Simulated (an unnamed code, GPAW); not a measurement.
**A 6-layer slab of Y(0001): converging a work function**

How do cutoff, mesh, smearing and the dipole layer change the work function of a 6-layer slab of Y(0001)?

Method: unnamed-code plane waves; slab in vacuum with a dipole correction, relaxation, in the first sound run; inputs show where later runs differ, in GPAW 26.7.0 and the unnamed code.

This is a report of a sequence of runs, with most program output left out.

### Step 1. The structure

The cell holds 6 atoms: 6 Y. Cell: a = 3.650 Å, b = 3.650 Å, c = 28.335 Å, α = 90.0°, β = 90.0°, γ = 60.0°. Vacuum lies along c.

As a file:

```cif
data_structure
_symmetry_space_group_name_H-M 'P 1'
_symmetry_Int_Tables_number 1
_cell_length_a 3.6500
_cell_length_b 3.6500
_cell_length_c 28.3354
_cell_angle_alpha 90.000
_cell_angle_beta 90.000
_cell_angle_gamma 60.000
_cell_volume 326.92
loop_
_atom_site_label
_atom_site_type_symbol
_atom_site_fract_x
_atom_site_fract_y
_atom_site_fract_z
_atom_site_occupancy
Y1 Y 0.66667 0.66667 0.24704 1
Y2 Y 0.00000 0.00000 0.34822 1
Y3 Y 0.66667 0.66667 0.44941 1
Y4 Y 0.00000 0.00000 0.55059 1
Y5 Y 0.66667 0.66667 0.65178 1
Y6 Y 0.00000 0.00000 0.75296 1
```

### Step 2. Relaxation

Forces are removed first; all later runs use this geometry. The lowest 3 atoms are held at bulk positions and keep their forces.

Input file input.yaml:

```yaml
crystal:
  lattice:
    - [3.65, 0.0, 0.0]
    - [1.825, 3.1609927238, 0.0]
    - [0.0, 0.0, 28.335375]
  atoms:
    - { symbol: "Y", position: [0.6666666667, 0.6666666667, 0.247041022] }
    - { symbol: "Y", position: [0.0, 0.0, 0.3482246132] }
    - { symbol: "Y", position: [0.6666666667, 0.6666666667, 0.4494082044] }
    - { symbol: "Y", position: [0.0, 0.0, 0.5505917956] }
    - { symbol: "Y", position: [0.6666666667, 0.6666666667, 0.6517753868] }
    - { symbol: "Y", position: [0.0, 0.0, 0.752958978] }
kpoints:
  mp_grid: { grid: [10, 10, 1] }
hamiltonian:
  xc: pbe
scf:
  occupations: { method: fermi_dirac, width: 0.1 }
efield:
  axis: 3
  dipole_correction: true
  ramp_width: 0.05
relax:
  f_tol: 0.02
  max_steps: 60
  constraints: [{ sites: [0, 1, 2] }]
output:
  write_potential: true
  write_density: true
  volumetric_format: npy
```

Launch:

```bash
$ dft run input.yaml --threads 4 --pin off --max-ram 8192MiB --backend cpu --events-out ev --progress --plain --runs-dir out
```

Elapsed: 13 s, on 4 threads of Arm Neoverse V1, shared host; peak memory 0.66 GiB; 49 s of CPU time.

Step by step:

```tsv
step	energy less that of the first step (eV)	largest force component (eV/Å)
1	0.0000	0.1760
2	-0.0089	0.0025
3	-0.0089	0.0027
```

The run keeps the 6 symmetry operations that it works with, so distortions that break them were not tested.

The atoms that moved most (Å):

```tsv
atom	dx	dy	dz	length
Y6	0.000	0.000	-0.102	0.102
Y4	0.000	0.000	-0.019	0.019
Y5	0.000	0.000	-0.010	0.010
```

The relaxed structure:

```xyz
6
Lattice="3.6500 0.0000 0.0000 1.8250 3.1610 0.0000 0.0000 0.0000 28.3354" Properties=species:S:1:pos:R:3
Y     3.6500    2.1073    7.0000
Y     0.0000    0.0000    9.8671
Y     3.6500    2.1073   12.7341
Y     0.0000    0.0000   15.5825
Y     3.6500    2.1073   18.4583
Y     0.0000    0.0000   21.2332
```

This step gave:

```
free energy             : -23090.7756 eV
smearing term TS        : 0.4227 eV
symmetry operations     : 6
upper work function     : 3.351 eV
lower work function     : 3.372 eV
dipole along the normal : 0.001313 e·Å
dipole field            : 7.27e-4 V/Å
vacuum level above      : 7.781 eV
vacuum level below      : 7.802 eV
```

The electrostatic potential energy of an electron (with the applied field's), less the Fermi level, planar mean oscillates, so the rows of the table below give means over windows of 2.8 Å about each position, cut where the curve ends. Its maxima inside the range that stand out by 2 % of the span (Å: eV): 8.4: 0.928, 11.4: 0.720, 14.2: 0.738, 17.0: 0.749, 19.8: 0.563. Its minima: 6.9: -13.3, 9.9: -12.9, 12.7: -12.9, 15.6: -12.9, 18.4: -12.8, 21.3: -13.3.

Electrostatic potential energy of an electron (with the applied field's), less the Fermi level, planar mean against z; means over each step:

z (Å), electrostatic potential energy of an electron (with the applied field's), less the Fermi level, planar mean (eV) and a bar from the least value:
```
     1.40        3.4 ##############################
     4.20        2.9 ############################
     7.00       -6.0 
     9.80       -5.6 #
    12.60       -5.7 #
    15.40       -5.7 #
    18.20       -5.6 #
    21.00       -6.0 
    23.80        2.6 ############################
    26.60        3.4 ##############################
```

The valence density, planar mean oscillates, so the rows of the table below give means over windows of 2.8 Å about each position, cut where the curve ends. Its maxima inside the range that stand out by 2 % of the span (Å: e/Å³): 6.9: 0.673, 9.9: 0.677, 12.7: 0.675, 15.6: 0.673, 18.4: 0.678, 21.3: 0.678. Its minima: 8.4: 0.102, 11.4: 0.100, 14.2: 0.102, 17.0: 0.0988, 19.8: 0.110.

Table of valence density, planar mean by z; means over each step:

z (Å), valence density, planar mean (e/Å³) and a bar:
```
     1.40      0.000 
     4.20      0.009 #
     7.00      0.330 #############################
     9.80      0.338 ##############################
    12.60      0.338 ##############################
    15.40      0.338 ##############################
    18.20      0.339 ##############################
    21.00      0.337 ##############################
    23.80      0.013 #
    26.60      0.000
```

The relaxation lowered the energy of the cell by 0.00889 eV.

### Step 3. Plane waves, PBE

With the geometry fixed, the planar mean of the potential gives the vacuum level on each side.

This step: GPAW, PAW setups; slab in vacuum (GPAW 26.7.0).

Input file run.py:

```python
import json
import numpy as np
from ase import Atoms
from gpaw import GPAW, PW

slab = Atoms(
    ['Y', 'Y', 'Y', 'Y', 'Y', 'Y'],
    positions=[
        [3.65000, 2.10733, 7.00000],
        [0.00000, 0.00000, 9.86707],
        [3.65000, 2.10733, 12.73415],
        [0.00000, -0.00000, 15.58251],
        [3.65000, 2.10733, 18.45830],
        [0.00000, -0.00000, 21.23317]],
    cell=[[3.65, 0.0, 0.0], [1.825, 3.16099, 0.0], [0.0, 0.0, 28.33538]],
    pbc=[True, True, False])

slab.calc = GPAW(mode=PW(400), xc='PBE', kpts={'size': (10, 10, 1), 'gamma': True},
                 occupations={'name': 'fermi-dirac', 'width': 0.1}, nbands='160%',
                 convergence={'density': 1e-05}, maxiter=200,
                 poissonsolver={'dipolelayer': 'xy'},
                 symmetry={'tolerance': 1e-3}, txt='slab.txt')
result = {}
energy = slab.get_potential_energy()
fermi = slab.calc.get_fermi_level()
v = slab.calc.get_electrostatic_potential().mean((0, 1)) - fermi
n = slab.calc.get_pseudo_density().mean((0, 1))
L = slab.cell[2, 2]
z = np.arange(len(v)) * L / len(v)
low, high = slab.positions[:, 2].min(), slab.positions[:, 2].max()
below, above = np.interp([low - 4.8, high + 4.8], z, v)
slopes = [np.interp(x, z, np.gradient(v, z)) for x in (low - 4.8, high + 4.8)]
eps = np.array([[slab.calc.get_eigenvalues(k, s) for k in range(len(slab.calc.get_ibz_k_points()))]
                for s in range(slab.calc.get_number_of_spins())]) - fermi
top, bottom = eps[eps < 0].max(), eps[eps > 0].min()
dipole = slab.get_dipole_moment()[2]
print(f'energy {energy:.4f} eV, Fermi level {fermi:.4f} eV, dipole {dipole:.5f} e A')
print(f'potential 4.8 A off the faces, from the Fermi level: lower {below:.4f} eV, upper {above:.4f} eV')
print(f'slope of the potential there: lower {slopes[0]:.5f}, upper {slopes[1]:.5f} eV/A')
print(f'nearest levels on the mesh: {top:.4f} and {bottom:.4f} eV')
print('magnetic moment', round(slab.get_magnetic_moment(), 3))
result.update(energy=energy, fermi=fermi, dipole=dipole, below=below, above=above, slopes=slopes, edges=[top, bottom],
              z=z.tolist(), v=v.tolist(), n=n.tolist(), positions=slab.positions.tolist(),
              forces=slab.get_forces(apply_constraint=False).tolist(), moments=slab.get_magnetic_moments().tolist())
json.dump(result, open('result.json', 'w'))
```

Launch:

```bash
$ OMP_NUM_THREADS=1 OPENBLAS_NUM_THREADS=1 python run.py
```

This step gave:

```
dipole along the normal                    : 0.001070 e·Å
levels nearest the Fermi level on the mesh : -0.005087, 0.008164 eV from the Fermi level
upper work function                        : 3.355 eV
```

The electrostatic potential energy of an electron (without an applied field's), less the Fermi level, planar mean oscillates, so the rows of the table below give means over windows of 2.83 Å about each position, cut where the curve ends. Its maxima inside the range that stand out by 2 % of the span (Å: eV): 8.4: 0.923, 11.3: 0.750, 14.2: 0.741, 17.0: 0.771, 19.8: 0.612. Its minima: 7.0: -17.7, 9.9: -17.3, 12.7: -17.3, 15.5: -17.3, 18.5: -17.2, 21.2: -17.6.

The electrostatic potential energy of an electron (without an applied field's), less the Fermi level, planar mean by z; means over each step:

```tsv
z (Å)	electrostatic potential energy of an electron (without an applied field's), less the Fermi level, planar mean (eV)
1.42	3.37
4.25	2.83
7.08	-6.77
9.91	-6.39
12.73	-6.47
15.57	-6.48
18.39	-6.39
21.23	-6.78
24.05	2.88
26.88	3.36
```

The pseudo valence density, planar mean oscillates, so the rows of the table below give means over windows of 2.94 Å about each position, cut where the curve ends. Its maxima inside the range that stand out by 2 % of the span (Å: e/Å³): 6.9: 0.781, 9.9: 0.796, 12.8: 0.781, 15.5: 0.787, 18.5: 0.796, 21.2: 0.793. Its minima: 8.4: 0.102, 11.3: 0.0997, 14.1: 0.103, 17.0: 0.0985, 19.9: 0.112.

Pseudo valence density, planar mean against z; means over each step:

z (Å), pseudo valence density, planar mean (e/Å³) and a bar:
```
     1.47      0.000 
     4.41      0.014 #
     7.35      0.325 #############################
    10.29      0.328 #############################
    13.23      0.329 #############################
    16.17      0.328 #############################
    19.11      0.338 ##############################
    22.05      0.282 #########################
    24.99      0.002 
    27.93      0.000
```

Force by atom:

```tsv
atom	x (eV/Å)	y (eV/Å)	z (eV/Å)	size
Y1	0.000	0.000	0.175	0.175
Y2	0.000	0.000	-0.177	0.177
Y3	0.000	0.000	0.004	0.004
Y4	0.000	0.000	0.000	0.000
Y5	0.000	0.000	-0.003	0.003
Y6	0.000	0.000	-0.004	0.004
```

The potential is flat to 0.007 eV/Å where it is read, so the vacuum is wide enough. The geometry is the other program's minimum; here the largest force on a free atom is 0.0037 eV/Å.

### Step 4. Cutoff 200

The cutoff limits how sharply the smooth valence waves can vary, which tells mostly near the atoms.

Changes to run.py since step 3:

```diff
@@ -17,3 +17,3 @@
 
-slab.calc = GPAW(mode=PW(400), xc='PBE', kpts={'size': (10, 10, 1), 'gamma': True},
+slab.calc = GPAW(mode=PW(200), xc='PBE', kpts={'size': (10, 10, 1), 'gamma': True},
                  occupations={'name': 'fermi-dirac', 'width': 0.1}, nbands='160%',
```

The run finished. A setting was moved off its sound value on purpose, so it serves as a test and not as the result.

The fault put into the input: a cutoff under that of the base run: the energy of the cell lies 2.0 eV from the base value (ecut = 200).

The two runs compared:

```tsv
quantity	this run	sound run	difference
upper work function (eV)	3.3567	3.3546	0.00214
lower work function (eV)	3.3717	3.3715	1.7e-4
```

### Step 5. Cutoff 300

Changes to run.py since step 4:

```diff
@@ -17,3 +17,3 @@
 
-slab.calc = GPAW(mode=PW(200), xc='PBE', kpts={'size': (10, 10, 1), 'gamma': True},
+slab.calc = GPAW(mode=PW(300), xc='PBE', kpts={'size': (10, 10, 1), 'gamma': True},
                  occupations={'name': 'fermi-dirac', 'width': 0.1}, nbands='160%',
```

The run finished. A setting was moved off its sound value on purpose, so it serves as a test and not as the result.

The fault put into the input: a cutoff under that of the base run: the energy of the cell lies 0.24 eV from the base value (ecut = 300).

Side by side:

```tsv
quantity	this run	sound run	difference
upper work function (eV)	3.3568	3.3546	0.00221
lower work function (eV)	3.3730	3.3715	0.00151
```

### Step 6. Cutoff 700: ecut = 700

Changes to run.py since step 5:

```diff
@@ -17,3 +17,3 @@
 
-slab.calc = GPAW(mode=PW(300), xc='PBE', kpts={'size': (10, 10, 1), 'gamma': True},
+slab.calc = GPAW(mode=PW(700), xc='PBE', kpts={'size': (10, 10, 1), 'gamma': True},
                  occupations={'name': 'fermi-dirac', 'width': 0.1}, nbands='160%',
```

Numbers from this step:

```yaml
dipole_along_the_normal: 0.001053 e·Å
levels_nearest_the_fermi_level_on_the_mesh: -0.004928, 0.008276 eV from the Fermi level
upper_work_function: 3.354 eV
lower_work_function: 3.371 eV
```

The electrostatic potential energy of an electron (without an applied field's), less the Fermi level, planar mean oscillates, so the rows of the table below give means over windows of 2.83 Å about each position, cut where the curve ends. Its maxima inside the range that stand out by 2 % of the span (Å: eV): 8.4: 0.935, 11.3: 0.750, 14.2: 0.741, 17.0: 0.772, 19.8: 0.612. Its minima: 7.0: -17.7, 9.8: -17.0, 12.8: -17.2, 15.6: -17.3, 18.5: -17.2, 21.3: -17.5.

Table of electrostatic potential energy of an electron (without an applied field's), less the Fermi level, planar mean by z; means over each step:

z (Å), electrostatic potential energy of an electron (without an applied field's), less the Fermi level, planar mean (eV) and a bar from the least value:
```
     1.42        3.4 ##############################
     4.25        2.8 ############################
     7.08       -6.8 
     9.91       -6.4 #
    12.73       -6.5 #
    15.57       -6.5 #
    18.39       -6.4 #
    21.23       -6.8 
    24.05        2.9 #############################
    26.88        3.4 ##############################
```

The pseudo valence density, planar mean oscillates, so the rows of the table below give means over windows of 2.91 Å about each position, cut where the curve ends. Its maxima inside the range that stand out by 2 % of the span (Å: e/Å³): 7.0: 0.792, 9.9: 0.796, 12.8: 0.786, 15.5: 0.791, 18.5: 0.797, 21.2: 0.796. Its minima: 8.4: 0.102, 11.3: 0.0997, 14.1: 0.103, 17.0: 0.0985, 19.9: 0.111.

Table of pseudo valence density, planar mean by z; means over each step:

```tsv
z (Å)	pseudo valence density, planar mean (e/Å³)
1.46	5.1e-5
4.37	0.0127
7.28	0.326
10.19	0.329
13.10	0.330
16.01	0.329
18.91	0.335
21.83	0.301
24.73	0.00283
27.65	1.3e-5
```

Force by atom:

```tsv
atom	x (eV/Å)	y (eV/Å)	z (eV/Å)	size
Y1	0.000	0.000	0.177	0.177
Y2	0.000	0.000	-0.176	0.176
Y3	0.000	0.000	0.005	0.005
Y4	0.000	0.000	0.001	0.001
Y5	0.000	0.000	-0.002	0.002
Y6	0.000	0.000	-0.004	0.004
```

The upper face's work function is 3.354 eV, against 3.355 eV in the first plane-wave PBE run at this geometry.

### Step 7. K mesh 3×3

The mesh in the plane samples the bands: a metal's Fermi level needs it dense, and band edges must lie on it.

Changes to run.py since step 6:

```diff
@@ -17,3 +17,3 @@
 
-slab.calc = GPAW(mode=PW(700), xc='PBE', kpts={'size': (10, 10, 1), 'gamma': True},
+slab.calc = GPAW(mode=PW(400), xc='PBE', kpts={'size': (3, 3, 1), 'gamma': True},
                  occupations={'name': 'fermi-dirac', 'width': 0.1}, nbands='160%',
```

The run finished with changed settings (kpts = [3, 3]); it serves as a test.

Side by side:

```tsv
quantity	this run	sound run	difference
upper work function (eV)	3.4260	3.3546	0.0714
lower work function (eV)	3.4340	3.3715	0.0625
```

One result that differs is the upper work function, 3.43 eV against 3.35 eV.

### Step 8. K mesh 6×6

Changes to run.py since step 7:

```diff
@@ -17,3 +17,3 @@
 
-slab.calc = GPAW(mode=PW(400), xc='PBE', kpts={'size': (3, 3, 1), 'gamma': True},
+slab.calc = GPAW(mode=PW(400), xc='PBE', kpts={'size': (6, 6, 1), 'gamma': True},
                  occupations={'name': 'fermi-dirac', 'width': 0.1}, nbands='160%',
```

The run finished with changed settings (kpts = [6, 6]); it serves as a test.

Side by side:

```tsv
quantity	this run	sound run	difference
upper work function (eV)	3.3569	3.3546	0.00229
lower work function (eV)	3.3729	3.3715	0.00133
```

### Step 9. K mesh 15×15: kpts = [15, 15]

Changes to run.py since step 8:

```diff
@@ -17,3 +17,3 @@
 
-slab.calc = GPAW(mode=PW(400), xc='PBE', kpts={'size': (6, 6, 1), 'gamma': True},
+slab.calc = GPAW(mode=PW(400), xc='PBE', kpts={'size': (15, 15, 1), 'gamma': True},
                  occupations={'name': 'fermi-dirac', 'width': 0.1}, nbands='160%',
```

Numbers from this step:

```yaml
dipole_along_the_normal: 0.001024 e·Å
levels_nearest_the_fermi_level_on_the_mesh: -0.001141, 0.008299 eV from the Fermi level
upper_work_function: 3.355 eV
```

The electrostatic potential energy of an electron (without an applied field's), less the Fermi level, planar mean oscillates, so the rows of the table below give means over windows of 2.83 Å about each position, cut where the curve ends. Its maxima inside the range that stand out by 2 % of the span (Å: eV): 8.4: 0.922, 11.3: 0.751, 14.2: 0.741, 17.0: 0.772, 19.8: 0.611. Its minima: 7.0: -17.7, 9.9: -17.3, 12.7: -17.3, 15.5: -17.3, 18.5: -17.2, 21.2: -17.6.

Table of electrostatic potential energy of an electron (without an applied field's), less the Fermi level, planar mean by z; means over each step:

```tsv
z (Å)	electrostatic potential energy of an electron (without an applied field's), less the Fermi level, planar mean (eV)
1.42	3.37
4.25	2.84
7.08	-6.77
9.91	-6.39
12.73	-6.47
15.57	-6.48
18.39	-6.38
21.23	-6.78
24.05	2.88
26.88	3.36
```

The upper face's work function is 3.355 eV, against 3.355 eV in the first plane-wave PBE run at this geometry.

### Step 10. Scheme Fermi-Dirac, smearing 0.3

Smearing changes the occupations near the Fermi level, and with them the level itself. Smearing helps the SCF of a metal converge, but it blurs occupations at band edges near the Fermi level.

Changes to run.py since step 9:

```diff
@@ -17,4 +17,4 @@
 
-slab.calc = GPAW(mode=PW(400), xc='PBE', kpts={'size': (15, 15, 1), 'gamma': True},
-                 occupations={'name': 'fermi-dirac', 'width': 0.1}, nbands='160%',
+slab.calc = GPAW(mode=PW(400), xc='PBE', kpts={'size': (10, 10, 1), 'gamma': True},
+                 occupations={'name': 'fermi-dirac', 'width': 0.3}, nbands='160%',
                  convergence={'density': 1e-05}, maxiter=200,
```

Numbers from this step:

```
dipole along the normal                    : 5.85e-4 e·Å
levels nearest the Fermi level on the mesh : -0.01481, 0.002746 eV from the Fermi level
upper work function                        : 3.583 eV
lower work function                        : 3.593 eV
```

(Part 1 of 2 ends here.)

[Logs are printed without paths, hosts, clocks, repeated set-up lines and the standing remarks that a program may print on its own settings, such as how far it seeks lower states.]

[Hosts, paths, dates, database ids (printed as entryN), source tags and the programs' standing remarks are cut or masked in the printed files.]
